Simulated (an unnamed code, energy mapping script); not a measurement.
# FeI2 monolayer: energy mapping under LDA+U (4.95 eV)

Aim: the exchange couplings of FeI2 monolayer from the energies of a few collinear orders, and the ordering temperature that they give.

Method: LDA with U = 4.95 eV on Fe d, ortho-atomic projectors; plane waves, U on orthogonalised atomic orbitals unless named otherwise, collinear spin, no spin–orbit coupling, in the unnamed code.

Report form: the programs' logs are mostly left out.

## 1. The starting structure

The cell holds 3 atoms: 1 Fe and 2 I. Its edges and angles: a = 4.040 Å, b = 4.040 Å, c = 18.375 Å, α = 90.0°, β = 90.0°, γ = 120.0°. It derives from FeI2. one layer cut from the bulk crystal, unrelaxed, 15 A of vacuum. Vacuum lies along c.

The U corrects the self-interaction that lets semilocal functionals spread d and f electrons too far. Its value here is typed, not computed.

## 2. A run to fix the orbital filling

A corrected shell can settle in several orbital fillings. One parallel run, with an occupation width a fifth wider than the orders use, therefore is to supply the occupation matrices. All orders start from them.

input.yaml reads:

```yaml
crystal:
  lattice:
    - [4.040000213, 0.0, 0.0]
    - [-2.020000106, 3.498742816, 0.0]
    - [0.0, 0.0, 18.375]
  atoms:
    - { symbol: Fe, position: [0.0, 0.0, 0.5], spin: 4.0 }
    - { symbol: I, position: [0.666666667, 0.333333333, 0.591837] }
    - { symbol: I, position: [0.333333333, 0.666666667, 0.408163] }
magnetization:
  spin_polarized: true
kpoints:
  mp_grid: { grid: [6, 6, 1] }
hamiltonian:
  xc: lda
  hubbard:
    sites: [{ species: Fe, l: d, u_eff: 4.95 }]
    projectors: ortho-atomic
scf:
  occupations: { method: fermi_dirac, width: 0.06 }
output:
  eigenvalues: true
```

Launch:

```console
$ dft run input.yaml --threads 4 --pin off --max-ram 8192MiB --backend cpu --events-out ev --progress --plain --runs-dir out
```

Elapsed: 95 s, on 4 threads of Arm Neoverse V1, shared host; peak memory 1.1 GiB.

Numbers from this step:

```yaml
final_state: ferromagnetic
electrons_in_the_corrected_shells: 6.346 e
largest_moment: 3.639 μB
```

## 3. Parallel start in cell A (6 atoms)

The parallel order is the zero of energy for this cell and mesh.

input.yaml reads:

```yaml
crystal:
  lattice:
    - [4.040000213, 0.0, 0.0]
    - [-4.040000212, 6.997485632, 0.0]
    - [0.0, 0.0, 18.375]
  atoms:
    - { symbol: Fe, position: [0.0, 0.0, 0.5], spin: 4.0 }
    - { symbol: Fe, position: [0.0, 0.5, 0.5], spin: 4.0 }
    - { symbol: I, position: [0.666666667, 0.166666666, 0.591837] }
    - { symbol: I, position: [0.666666667, 0.666666667, 0.591837] }
    - { symbol: I, position: [0.333333333, 0.333333334, 0.408163] }
    - { symbol: I, position: [0.333333333, 0.833333333, 0.408163] }
magnetization:
  spin_polarized: true
kpoints:
  mp_grid: { grid: [6, 3, 1] }
hamiltonian:
  xc: lda
  hubbard:
    sites:
      - { species: Fe, l: d, u_eff: 4.95 }
      - { site: 0, l: d, u_eff: 4.95, starting_ns: [{ spin: up, occupation_matrix: fe1_major }, { spin: down, occupation_matrix: fe1_minor }] }
      - { site: 1, l: d, u_eff: 4.95, starting_ns: [{ spin: up, occupation_matrix: fe1_major }, { spin: down, occupation_matrix: fe1_minor }] }
    projectors: ortho-atomic
    occupation_matrices:
      fe1_major:
        matrix:
          - [0.999, 0.0, 0.0, 0.0, 0.0]
          - [0.0, 0.998, 0.0, 0.0, 0.0]
          - [0.0, 0.0, 0.998, 0.0, 0.0]
          - [0.0, 0.0, 0.0, 0.998, 0.0]
          - [0.0, 0.0, 0.0, 0.0, 0.998]
      fe1_minor:
        matrix:
          - [0.022, -0.005, 0.003, -0.002, 0.003]
          - [-0.005, 0.194, 0.131, 0.183, 0.054]
          - [0.003, 0.131, 0.344, 0.265, 0.183]
          - [-0.002, 0.183, 0.265, 0.572, 0.301]
          - [0.003, 0.054, 0.183, 0.301, 0.223]
scf:
  occupations: { method: fermi_dirac, width: 0.05 }
output:
  eigenvalues: true
```

Elapsed: 30 s, on 4 threads; peak memory 1.4 GiB; 1.8 min of CPU time.

Spin moment in the sphere by atom:

```tsv
atom	spin moment in the sphere (μB)
Fe1	3.64
Fe2	3.64
I3	0.08
I4	0.08
I5	0.08
I6	0.08
```

The run ends ferromagnetic.

## 4. Run 2 (compensated +−; cell A, 6 atoms)

This order reverses 4 of the 6 neighbours at 4.04 Å, 4 of the 6 neighbours at 7.00 Å and 0 of the 6 neighbours at 8.08 Å, counted for an average magnetic atom.

Changes to input.yaml since step 3:

```diff
@@ -7,3 +7,3 @@
     - { symbol: Fe, position: [0.0, 0.0, 0.5], spin: 4.0 }
-    - { symbol: Fe, position: [0.0, 0.5, 0.5], spin: 4.0 }
+    - { symbol: Fe, position: [0.0, 0.5, 0.5], spin: -4.0 }
     - { symbol: I, position: [0.666666667, 0.166666666, 0.591837] }
@@ -22,3 +22,3 @@
       - { site: 0, l: d, u_eff: 4.95, starting_ns: [{ spin: up, occupation_matrix: fe1_major }, { spin: down, occupation_matrix: fe1_minor }] }
-      - { site: 1, l: d, u_eff: 4.95, starting_ns: [{ spin: up, occupation_matrix: fe1_major }, { spin: down, occupation_matrix: fe1_minor }] }
+      - { site: 1, l: d, u_eff: 4.95, starting_ns: [{ spin: up, occupation_matrix: fe1_minor }, { spin: down, occupation_matrix: fe1_major }] }
     projectors: ortho-atomic
```

It took 36 s on 4 threads; peak memory 1.4 GiB; 2.3 min of CPU time.

Spin moment in the sphere by atom:

```tsv
atom	spin moment in the sphere (μB)
Fe1	3.63
Fe2	-3.63
I3	0.02
I4	-0.02
I5	-0.02
I6	0.02
```

The run ends antiferromagnetic, 0.35 meV a magnetic atom above the parallel order of its cell.

## 5. Parallel start in cell B (9 atoms)

A new cell needs its own zero of energy.

input.yaml reads:

```yaml
crystal:
  lattice:
    - [1.0e-09, 6.997485632, 0.0]
    - [-6.060000318, 10.496228448, 0.0]
    - [0.0, 0.0, 18.375]
  atoms:
    - { symbol: Fe, position: [0.0, 0.0, 0.5], spin: 4.0 }
    - { symbol: Fe, position: [0.0, 0.333333333, 0.5], spin: 4.0 }
    - { symbol: Fe, position: [0.0, 0.666666667, 0.5], spin: 4.0 }
    - { symbol: I, position: [0.666666667, 0.666666666, 0.591837] }
    - { symbol: I, position: [0.666666667, 0.0, 0.591837] }
    - { symbol: I, position: [0.666666667, 0.333333333, 0.591837] }
    - { symbol: I, position: [0.333333333, 0.0, 0.408163] }
    - { symbol: I, position: [0.333333333, 0.333333334, 0.408163] }
    - { symbol: I, position: [0.333333333, 0.666666667, 0.408163] }
magnetization:
  spin_polarized: true
kpoints:
  mp_grid: { grid: [6, 6, 1] }
hamiltonian:
  xc: lda
  hubbard:
    sites:
      - { species: Fe, l: d, u_eff: 4.95 }
      - { site: 0, l: d, u_eff: 4.95, starting_ns: [{ spin: up, occupation_matrix: fe1_major }, { spin: down, occupation_matrix: fe1_minor }] }
      - { site: 1, l: d, u_eff: 4.95, starting_ns: [{ spin: up, occupation_matrix: fe1_major }, { spin: down, occupation_matrix: fe1_minor }] }
      - { site: 2, l: d, u_eff: 4.95, starting_ns: [{ spin: up, occupation_matrix: fe1_major }, { spin: down, occupation_matrix: fe1_minor }] }
    projectors: ortho-atomic
    occupation_matrices:
      fe1_major:
        matrix:
          - [0.999, 0.0, 0.0, 0.0, 0.0]
          - [0.0, 0.998, 0.0, 0.0, 0.0]
          - [0.0, 0.0, 0.998, 0.0, 0.0]
          - [0.0, 0.0, 0.0, 0.998, 0.0]
          - [0.0, 0.0, 0.0, 0.0, 0.998]
      fe1_minor:
        matrix:
          - [0.022, -0.005, 0.003, -0.002, 0.003]
          - [-0.005, 0.194, 0.131, 0.183, 0.054]
          - [0.003, 0.131, 0.344, 0.265, 0.183]
          - [-0.002, 0.183, 0.265, 0.572, 0.301]
          - [0.003, 0.054, 0.183, 0.301, 0.223]
scf:
  occupations: { method: fermi_dirac, width: 0.05 }
output:
  eigenvalues: true
```

Elapsed: 2.4 min, on 4 threads; peak memory 3.5 GiB.

The run ends ferromagnetic. For each magnetic atom its energy differs from the parallel run of the first cell by -2.11 meV, an error that one common reference would have brought in.

## 6. Order 4: uncompensated ++−, cell B of 9 atoms

This order reverses 4 of the 6 neighbours at 4.04 Å, 0 of the 6 neighbours at 7.00 Å and 4 of the 6 neighbours at 8.08 Å, counted for an average magnetic atom.

Changes to input.yaml since step 5:

```diff
@@ -8,3 +8,3 @@
     - { symbol: Fe, position: [0.0, 0.333333333, 0.5], spin: 4.0 }
-    - { symbol: Fe, position: [0.0, 0.666666667, 0.5], spin: 4.0 }
+    - { symbol: Fe, position: [0.0, 0.666666667, 0.5], spin: -4.0 }
     - { symbol: I, position: [0.666666667, 0.666666666, 0.591837] }
@@ -26,3 +26,3 @@
       - { site: 1, l: d, u_eff: 4.95, starting_ns: [{ spin: up, occupation_matrix: fe1_major }, { spin: down, occupation_matrix: fe1_minor }] }
-      - { site: 2, l: d, u_eff: 4.95, starting_ns: [{ spin: up, occupation_matrix: fe1_major }, { spin: down, occupation_matrix: fe1_minor }] }
+      - { site: 2, l: d, u_eff: 4.95, starting_ns: [{ spin: up, occupation_matrix: fe1_minor }, { spin: down, occupation_matrix: fe1_major }] }
     projectors: ortho-atomic
```

It took 2.1 min on 4 threads; peak memory 3.6 GiB.

The run ends ferrimagnetic, 1.14 meV a magnetic atom below the parallel order of its cell.

## 7. Parallel start in cell C (9 atoms)

The parallel order again, as the reference for this cell.

This run holds the same structure in another cell (a 6.997 → 4.040 Å, γ 30.0 → 120.0°).

input.yaml reads:

```yaml
crystal:
  lattice:
    - [4.040000213, 0.0, 0.0]
    - [-6.060000318, 10.496228448, 0.0]
    - [0.0, 0.0, 18.375]
  atoms:
    - { symbol: Fe, position: [0.0, 0.0, 0.5], spin: 4.0 }
    - { symbol: Fe, position: [0.0, 0.333333333, 0.5], spin: 4.0 }
    - { symbol: Fe, position: [0.0, 0.666666667, 0.5], spin: 4.0 }
    - { symbol: I, position: [0.666666667, 0.111111111, 0.591837] }
    - { symbol: I, position: [0.666666667, 0.444444444, 0.591837] }
    - { symbol: I, position: [0.666666667, 0.777777778, 0.591837] }
    - { symbol: I, position: [0.333333333, 0.222222222, 0.408163] }
    - { symbol: I, position: [0.333333333, 0.555555556, 0.408163] }
    - { symbol: I, position: [0.333333333, 0.888888889, 0.408163] }
magnetization:
  spin_polarized: true
kpoints:
  mp_grid: { grid: [6, 2, 1] }
hamiltonian:
  xc: lda
  hubbard:
    sites:
      - { species: Fe, l: d, u_eff: 4.95 }
      - { site: 0, l: d, u_eff: 4.95, starting_ns: [{ spin: up, occupation_matrix: fe1_major }, { spin: down, occupation_matrix: fe1_minor }] }
      - { site: 1, l: d, u_eff: 4.95, starting_ns: [{ spin: up, occupation_matrix: fe1_major }, { spin: down, occupation_matrix: fe1_minor }] }
      - { site: 2, l: d, u_eff: 4.95, starting_ns: [{ spin: up, occupation_matrix: fe1_major }, { spin: down, occupation_matrix: fe1_minor }] }
    projectors: ortho-atomic
    occupation_matrices:
      fe1_major:
        matrix:
          - [0.999, 0.0, 0.0, 0.0, 0.0]
          - [0.0, 0.998, 0.0, 0.0, 0.0]
          - [0.0, 0.0, 0.998, 0.0, 0.0]
          - [0.0, 0.0, 0.0, 0.998, 0.0]
          - [0.0, 0.0, 0.0, 0.0, 0.998]
      fe1_minor:
        matrix:
          - [0.022, -0.005, 0.003, -0.002, 0.003]
          - [-0.005, 0.194, 0.131, 0.183, 0.054]
          - [0.003, 0.131, 0.344, 0.265, 0.183]
          - [-0.002, 0.183, 0.265, 0.572, 0.301]
          - [0.003, 0.054, 0.183, 0.301, 0.223]
scf:
  occupations: { method: fermi_dirac, width: 0.05 }
output:
  eigenvalues: true
```

Elapsed: 46 s, on 4 threads; peak memory 2.3 GiB.

The run ends ferromagnetic. For each magnetic atom its energy differs from the parallel run of the first cell by 0.00 meV, an error that one common reference would have brought in.

## 8. Uncompensated ++− start in cell C (9 atoms)

This order reverses 2.67 of the 6 neighbours at 4.04 Å, 4 of the 6 neighbours at 7.00 Å and 2.67 of the 6 neighbours at 8.08 Å, counted for an average magnetic atom.

Changes to input.yaml since step 7:

```diff
@@ -8,3 +8,3 @@
     - { symbol: Fe, position: [0.0, 0.333333333, 0.5], spin: 4.0 }
-    - { symbol: Fe, position: [0.0, 0.666666667, 0.5], spin: 4.0 }
+    - { symbol: Fe, position: [0.0, 0.666666667, 0.5], spin: -4.0 }
     - { symbol: I, position: [0.666666667, 0.111111111, 0.591837] }
@@ -26,3 +26,3 @@
       - { site: 1, l: d, u_eff: 4.95, starting_ns: [{ spin: up, occupation_matrix: fe1_major }, { spin: down, occupation_matrix: fe1_minor }] }
-      - { site: 2, l: d, u_eff: 4.95, starting_ns: [{ spin: up, occupation_matrix: fe1_major }, { spin: down, occupation_matrix: fe1_minor }] }
+      - { site: 2, l: d, u_eff: 4.95, starting_ns: [{ spin: up, occupation_matrix: fe1_minor }, { spin: down, occupation_matrix: fe1_major }] }
     projectors: ortho-atomic
```

Wall time 5.1 min (4 threads); peak memory 3.6 GiB.

The run ends ferrimagnetic, 1.85 meV a magnetic atom below the parallel order of its cell.

## 9. Order 7: parallel, cell D of 12 atoms

input.yaml reads:

```yaml
crystal:
  lattice:
    - [4.040000213, 0.0, 0.0]
    - [-8.080000424, 13.994971264, 0.0]
    - [0.0, 0.0, 18.375]
  atoms:
    - { symbol: Fe, position: [0.0, 0.0, 0.5], spin: 4.0 }
    - { symbol: Fe, position: [0.0, 0.25, 0.5], spin: 4.0 }
    - { symbol: Fe, position: [0.0, 0.5, 0.5], spin: 4.0 }
    - { symbol: Fe, position: [0.0, 0.75, 0.5], spin: 4.0 }
    - { symbol: I, position: [0.666666667, 0.083333333, 0.591837] }
    - { symbol: I, position: [0.666666667, 0.333333333, 0.591837] }
    - { symbol: I, position: [0.666666667, 0.583333333, 0.591837] }
    - { symbol: I, position: [0.666666667, 0.833333333, 0.591837] }
    - { symbol: I, position: [0.333333333, 0.166666667, 0.408163] }
    - { symbol: I, position: [0.333333333, 0.416666667, 0.408163] }
    - { symbol: I, position: [0.333333333, 0.666666667, 0.408163] }
    - { symbol: I, position: [0.333333333, 0.916666667, 0.408163] }
magnetization:
  spin_polarized: true
kpoints:
  mp_grid: { grid: [8, 2, 1] }
hamiltonian:
  xc: lda
  hubbard:
    sites:
      - { species: Fe, l: d, u_eff: 4.95 }
      - { site: 0, l: d, u_eff: 4.95, starting_ns: [{ spin: up, occupation_matrix: fe1_major }, { spin: down, occupation_matrix: fe1_minor }] }
      - { site: 1, l: d, u_eff: 4.95, starting_ns: [{ spin: up, occupation_matrix: fe1_major }, { spin: down, occupation_matrix: fe1_minor }] }
      - { site: 2, l: d, u_eff: 4.95, starting_ns: [{ spin: up, occupation_matrix: fe1_major }, { spin: down, occupation_matrix: fe1_minor }] }
      - { site: 3, l: d, u_eff: 4.95, starting_ns: [{ spin: up, occupation_matrix: fe1_major }, { spin: down, occupation_matrix: fe1_minor }] }
    projectors: ortho-atomic
    occupation_matrices:
      fe1_major:
        matrix:
          - [0.999, 0.0, 0.0, 0.0, 0.0]
          - [0.0, 0.998, 0.0, 0.0, 0.0]
          - [0.0, 0.0, 0.998, 0.0, 0.0]
          - [0.0, 0.0, 0.0, 0.998, 0.0]
          - [0.0, 0.0, 0.0, 0.0, 0.998]
      fe1_minor:
        matrix:
          - [0.022, -0.005, 0.003, -0.002, 0.003]
          - [-0.005, 0.194, 0.131, 0.183, 0.054]
          - [0.003, 0.131, 0.344, 0.265, 0.183]
          - [-0.002, 0.183, 0.265, 0.572, 0.301]
          - [0.003, 0.054, 0.183, 0.301, 0.223]
scf:
  occupations: { method: fermi_dirac, width: 0.05 }
output:
  eigenvalues: true
```

Elapsed: 2 min, on 4 threads; peak memory 4 GiB; 7.2 min of CPU time.

The run ends ferromagnetic. For each magnetic atom its energy differs from the parallel run of the first cell by -1.91 meV, an error that one common reference would have brought in.

(Part 1 of 2 ends here.)

[Logs and program files are shortened in this print: banners, set-up blocks, solver, clock and traceback lines can be left out without a mark of their own.]

[Logs are printed without paths, hosts, clocks, repeated set-up lines and the standing remarks that a program may print on its own settings, such as how far it seeks lower states.]

[Hosts, paths, dates, database ids (printed as entryN), source tags and the programs' standing remarks are cut or masked in the printed files.]

[Where a cell is said to come from a database of computed structures, the database is the Materials Project.]
